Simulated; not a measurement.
# Residual resistivity of an alloy: Rh(111) with 4 layers of random Rh-Zn, 2x2

How strongly does chemical disorder scatter in Rh(111) with 4 layers of random Rh-Zn, 2x2?

Program: an electronic-structure code. Level of theory: plane-wave DFT, PBE, PAW files; ballistic transport by layer matching (Landauer), zero bias; PAW set soft_1. Results are calculated unless marked as measured.

Report form: the programs' logs are mostly left out.

## 1. The starting structure

The cell holds 40 atoms: 36 Rh and 4 Zn. Cell: a = 5.378 Å, b = 5.378 Å, c = 22.012 Å, α = 93.5°, β = 86.5°, γ = 120.0°. It derives from Rh. Regions: lead, 24 atoms (24 Rh); scattering region, 16 atoms (4 Zn and 12 Rh). The structure is stacked along c, and the current runs across the ab planes.

## 2. With 4 alloy layers

In 4 layers a share of 0.25 of the sites is given to Zn at random. The layers about the cell's end stay perfect and serve as the lead. Disorder leaves little or no symmetry, which makes such runs dear. Energies from -0.05 to 0.05 eV in steps of 0.05 eV are too few for the program's thermal sum, so it prints no conductance; for a metal the transmission near the Fermi level serves, at a fraction of the cost.

input.yaml reads:

```yaml
crystal:
  lattice:
    - [5.3783955991, 0.0, 0.0]
    - [-2.6891977995, 4.6578272204, 0.0]
    - [1.3445988998, -0.7763045367, 21.9572080876]
  atoms:
    - { symbol: Rh, position: [0.9916666667, 0.0083333333, 0.05] }
    - { symbol: Rh, position: [0.9916666667, 0.5083333333, 0.05] }
    - { symbol: Rh, position: [0.4916666667, 0.0083333333, 0.05] }
    - { symbol: Rh, position: [0.4916666667, 0.5083333333, 0.05] }
    - { symbol: Rh, position: [0.1416666667, 0.3583333333, 0.15] }
    - { symbol: Rh, position: [0.1416666667, 0.8583333333, 0.15] }
    - { symbol: Rh, position: [0.6416666667, 0.3583333333, 0.15] }
    - { symbol: Rh, position: [0.6416666667, 0.8583333333, 0.15] }
[... 28 atom lines left out ...]
    - { symbol: Rh, position: [0.8416666667, 0.1583333333, 0.95] }
    - { symbol: Rh, position: [0.8416666667, 0.6583333333, 0.95] }
    - { symbol: Rh, position: [0.3416666667, 0.1583333333, 0.95] }
    - { symbol: Rh, position: [0.3416666667, 0.6583333333, 0.95] }
kpoints:
  mp_grid: { grid: [5, 5, 1] }
hamiltonian:
  xc: pbe
  pseudopotentials: { kind: paw, paw: { folder: soft_1 } }
scf:
  occupations: { method: fermi_dirac, width: 0.1 }
output:
  transmission:
    leads: [[0, 4]]
    kmesh: [10, 10]
    e_range: [-0.05, 0.05]
    de: 0.05
  write_potential: true
  write_density: true
  volumetric_format: npy
```

Launch:

```bash
> dft run input.yaml --threads 4 --pin off --max-ram 15360MiB --backend cpu --events-out ev --progress --plain --runs-dir out
```

The job ended after 4 min (4 threads of Arm Neoverse V2, shared host; peak memory 4.5 GiB; 15 min of CPU time).

Numbers from this step:

```yaml
free_energy: -243784.8301 eV
energy_at_zero_smearing: -243784.0451 eV
fermi_energy: 21.24 eV
cell_area: 25.05 Å²
transmission_per_spin_nearest_the_fermi_level: 2.596
open_channels_per_spin_nearest_the_fermi_level: 7.08
step_of_the_lead_s_potential: 43.9 meV
```

Per spin. Table of transmission, zone mean by energy, zero at the Fermi level:

```csv
energy (eV),"transmission, zone mean"
-0.0500,2.50
0.0000,2.60
0.0500,2.62
```

Per spin. The open channels, zone mean, lead by energy, zero at the Fermi level:

```csv
energy (eV),"open channels, zone mean, lead"
-0.0500,6.72
0.0000,7.08
0.0500,7.08
```

Transmission over k1 and k2. At 0.0000 eV from the Fermi level.

Ten even steps from '0' (1.82) to '9' (5.68):
```
1112122110
1132112121
0220210211
2112451022
2211595112
2220154211
0112012022
1121211231
1011221211
1110222011
```
Columns: k1 (b1) from -0.5 to 0.4; rows upwards: k2 (b2) from -0.5 to 0.4.

Open channels over k1 and k2. At 0.0000 eV from the Fermi level.

Values, 10 rows by 10 columns:
```
 6.0  6.0  6.0 10.0  6.0  6.0  6.0  6.0 10.0  6.0
 6.0  6.0  7.0  8.0  8.0  7.0  6.0  6.0 10.0 10.0
 6.0 10.0  8.0  6.0  7.0  6.0  8.0 10.0  6.0  6.0
 6.0  6.0  8.0  7.0  9.0  9.0  7.0  8.0  6.0  6.0
 6.0  6.0  7.0  6.0  9.0 12.0  9.0  6.0  7.0  6.0
 6.0  6.0  6.0  8.0  7.0  9.0  9.0  7.0  8.0  6.0
 6.0  6.0  6.0 10.0  8.0  6.0  7.0  6.0  8.0 10.0
 6.0 10.0 10.0  6.0  6.0  7.0  8.0  8.0  7.0  6.0
 6.0  6.0 10.0  6.0  6.0  6.0  6.0 10.0  6.0  6.0
 6.0  6.0  6.0  6.0  6.0  6.0  6.0  6.0  6.0  6.0
```
Columns: k1 (b1) from -0.5 to 0.4; rows upwards: k2 (b2) from -0.5 to 0.4.

Over the solved energies the transmission per spin lies between 2.50 and 2.62, out of 6.96 channels of the lead on average (up to 7.08). The log calls the step of a lead's potential too much.

## 3. With 8 alloy layers

In 8 layers a share of 0.25 of the sites is given to Zn at random. A fresh draw is used; the growth of the resistance with length is what counts.

System of this step: Rh(111) with 8 layers of random Rh-Zn, 2x2. The cell holds 56 atoms: 48 Rh and 8 Zn. Cell: a = 5.378 Å, b = 5.378 Å, c = 30.779 Å, α = 87.5°, β = 92.5°, γ = 120.0°. It derives from Rh. Regions: lead, 24 atoms (24 Rh); scattering region, 32 atoms (24 Rh and 8 Zn). The structure is stacked along c, and the current runs across the ab planes.

input.yaml reads:

```yaml
crystal:
  lattice:
    - [5.3783955991, 0.0, 0.0]
    - [-2.6891977995, 4.6578272204, 0.0]
    - [-1.3445988998, 0.7763045367, 30.7400913226]
  atoms:
    - { symbol: Rh, position: [0.005952381, 0.994047619, 0.0357142857] }
    - { symbol: Rh, position: [0.005952381, 0.494047619, 0.0357142857] }
    - { symbol: Rh, position: [0.505952381, 0.994047619, 0.0357142857] }
    - { symbol: Rh, position: [0.505952381, 0.494047619, 0.0357142857] }
    - { symbol: Rh, position: [0.1845238095, 0.3154761905, 0.1071428571] }
    - { symbol: Rh, position: [0.1845238095, 0.8154761905, 0.1071428571] }
    - { symbol: Rh, position: [0.6845238095, 0.3154761905, 0.1071428571] }
    - { symbol: Rh, position: [0.6845238095, 0.8154761905, 0.1071428571] }
[... 44 atom lines left out ...]
    - { symbol: Rh, position: [0.3273809524, 0.1726190476, 0.9642857143] }
    - { symbol: Rh, position: [0.3273809524, 0.6726190476, 0.9642857143] }
    - { symbol: Rh, position: [0.8273809524, 0.1726190476, 0.9642857143] }
    - { symbol: Rh, position: [0.8273809524, 0.6726190476, 0.9642857143] }
kpoints:
  mp_grid: { grid: [5, 5, 1] }
hamiltonian:
  xc: pbe
  pseudopotentials: { kind: paw, paw: { folder: soft_1 } }
scf:
  occupations: { method: fermi_dirac, width: 0.1 }
output:
  transmission:
    leads: [[0, 4]]
    kmesh: [10, 10]
    e_range: [-0.05, 0.05]
    de: 0.05
  write_potential: true
  write_density: true
  volumetric_format: npy
```

The job ended after 12 min (4 threads; peak memory 8.4 GiB; 46 min of CPU time).

Numbers from this step:

```yaml
free_energy: -333898.0904 eV
energy_at_zero_smearing: -333896.9627 eV
fermi_energy: 20.79 eV
transmission_per_spin_nearest_the_fermi_level: 1.841
open_channels_per_spin_nearest_the_fermi_level: 7.2
step_of_the_lead_s_potential: 11.2 meV
```

Per spin. The transmission, zone mean by energy, zero at the Fermi level:

```csv
energy (eV),"transmission, zone mean"
-0.0500,1.79
0.0000,1.84
0.0500,1.82
```

Over the solved energies the transmission per spin lies between 1.79 and 1.84, out of 7 channels of the lead on average (up to 7.2).

## 4. With 12 alloy layers

In 12 layers a share of 0.25 of the sites is given to Zn at random. A fresh draw is used; the growth of the resistance with length is what counts.

System of this step: Rh(111) with 12 layers of random Rh-Zn, 2x2. The cell holds 72 atoms: 60 Rh and 12 Zn. Its edges and angles: a = 5.378 Å, b = 5.378 Å, c = 39.523 Å, α = 90.0°, β = 90.0°, γ = 120.0°. It derives from Rh. Regions: lead, 24 atoms (24 Rh); scattering region, 48 atoms (36 Rh and 12 Zn). The structure is stacked along c, and the current runs across the ab planes.

input.yaml reads:

```yaml
crystal:
  lattice:
    - [5.3783955991, 0.0, 0.0]
    - [-2.6891977995, 4.6578272204, 0.0]
    - [0.0, 0.0, 39.5229745576]
  atoms:
    - { symbol: Rh, position: [0.0, 0.0, 0.0277777778] }
    - { symbol: Rh, position: [0.0, 0.5, 0.0277777778] }
    - { symbol: Rh, position: [0.5, 0.0, 0.0277777778] }
    - { symbol: Rh, position: [0.5, 0.5, 0.0277777778] }
    - { symbol: Rh, position: [0.1666666667, 0.3333333333, 0.0833333333] }
    - { symbol: Rh, position: [0.1666666667, 0.8333333333, 0.0833333333] }
    - { symbol: Rh, position: [0.6666666667, 0.3333333333, 0.0833333333] }
    - { symbol: Rh, position: [0.6666666667, 0.8333333333, 0.0833333333] }
[... 60 atom lines left out ...]
    - { symbol: Rh, position: [0.3333333333, 0.1666666667, 0.9722222222] }
    - { symbol: Rh, position: [0.3333333333, 0.6666666667, 0.9722222222] }
    - { symbol: Rh, position: [0.8333333333, 0.1666666667, 0.9722222222] }
    - { symbol: Rh, position: [0.8333333333, 0.6666666667, 0.9722222222] }
kpoints:
  mp_grid: { grid: [5, 5, 1] }
hamiltonian:
  xc: pbe
  pseudopotentials: { kind: paw, paw: { folder: soft_1 } }
scf:
  occupations: { method: fermi_dirac, width: 0.1 }
output:
  transmission:
    leads: [[0, 4]]
    kmesh: [10, 10]
    e_range: [-0.05, 0.05]
    de: 0.05
  write_potential: true
  write_density: true
  volumetric_format: npy
```

Elapsed: 19 min, on 4 threads; peak memory 9.3 GiB.

Numbers from this step:

| Property | Result |
| --- | --- |
| free energy | -424011.6370 eV |
| energy at zero smearing | -424010.2199 eV |
| Fermi energy | 20.52 eV |
| transmission per spin nearest the Fermi level | 1.437 |
| step of the lead's potential | 10.8 meV |

Per spin. The transmission, zone mean by energy, zero at the Fermi level:

```csv
energy (eV),"transmission, zone mean"
-0.0500,1.37
0.0000,1.44
0.0500,1.45
```

Over the solved energies the transmission per spin lies between 1.37 and 1.45, out of 7 channels of the lead on average (up to 7.2).

## 5. The fit

This step: plane-wave DFT, PBE, PAW files; ballistic transport by layer matching (Landauer), zero bias; residual resistivity from the slope of the area resistance, atoms on the host's lattice; PAW set soft_1.

This step gave:

- resistivity: 58.36 µΩ cm
- intercept: 0.2842 fΩ m²
- scatter about the fit: 0.005383 fΩ m²

Resistance, by row:

```csv
run,length (Å),T,channels N,RA (fΩ m²)
n4,8.783,2.571,6.96,0.7929
n8,17.57,1.818,7,1.317
n12,26.35,1.418,7,1.818
```

Area resistance against length of the alloy:

```csv
length of the alloy (Å),area resistance (fΩ m²)
8.78,0.793
17.57,1.32
26.35,1.82
```

The area resistance goes from 0.79 to 1.8 fΩ m² between 8.8 and 26.3 Å, a slope of 58 µΩ cm.

By hand from the end points: (1.818 − 0.7929) fΩ m² / (26.35 − 8.78) Å = 58 µΩ cm, since 1 fΩ m² per Å is 1000 µΩ cm.

## 6. Results

| Quantity | Value |
| --- | --- |
| resistivity from the slope | 58.4 µΩ cm |
| area resistance over 8.78 Å | 0.793 fΩ m² |
| area resistance over 17.6 Å | 1.32 fΩ m² |
| area resistance over 26.3 Å | 1.82 fΩ m² |

**Reading.** The slope gives 58 µΩ cm. The points scatter by 0.0054 fΩ m² about the line, with one random draw a length in a 2x2 cell, so the slope is a rough value. Read with a model of isotropic scattering on a spherical Fermi surface and the lead's 2.2×10¹⁵ S/m², this slope means a mean free path near 6.0 Å; over these lengths the model's slope is within 3 % of its bulk resistivity, though a free path of a few ångströms strains the picture. The atoms sit on the host's lattice, so scattering by size misfit is left out. A lead's potential steps by up to 44 meV from period to period, which the log calls too much, so longer leads could move the result.

[Logs are printed without paths, hosts, clocks, repeated set-up lines and the standing remarks that a program may print on its own settings, such as how far it seeks lower states.]

[Hosts, paths, dates, database ids (printed as entryN), source tags and the programs' standing remarks are cut or masked in the printed files.]
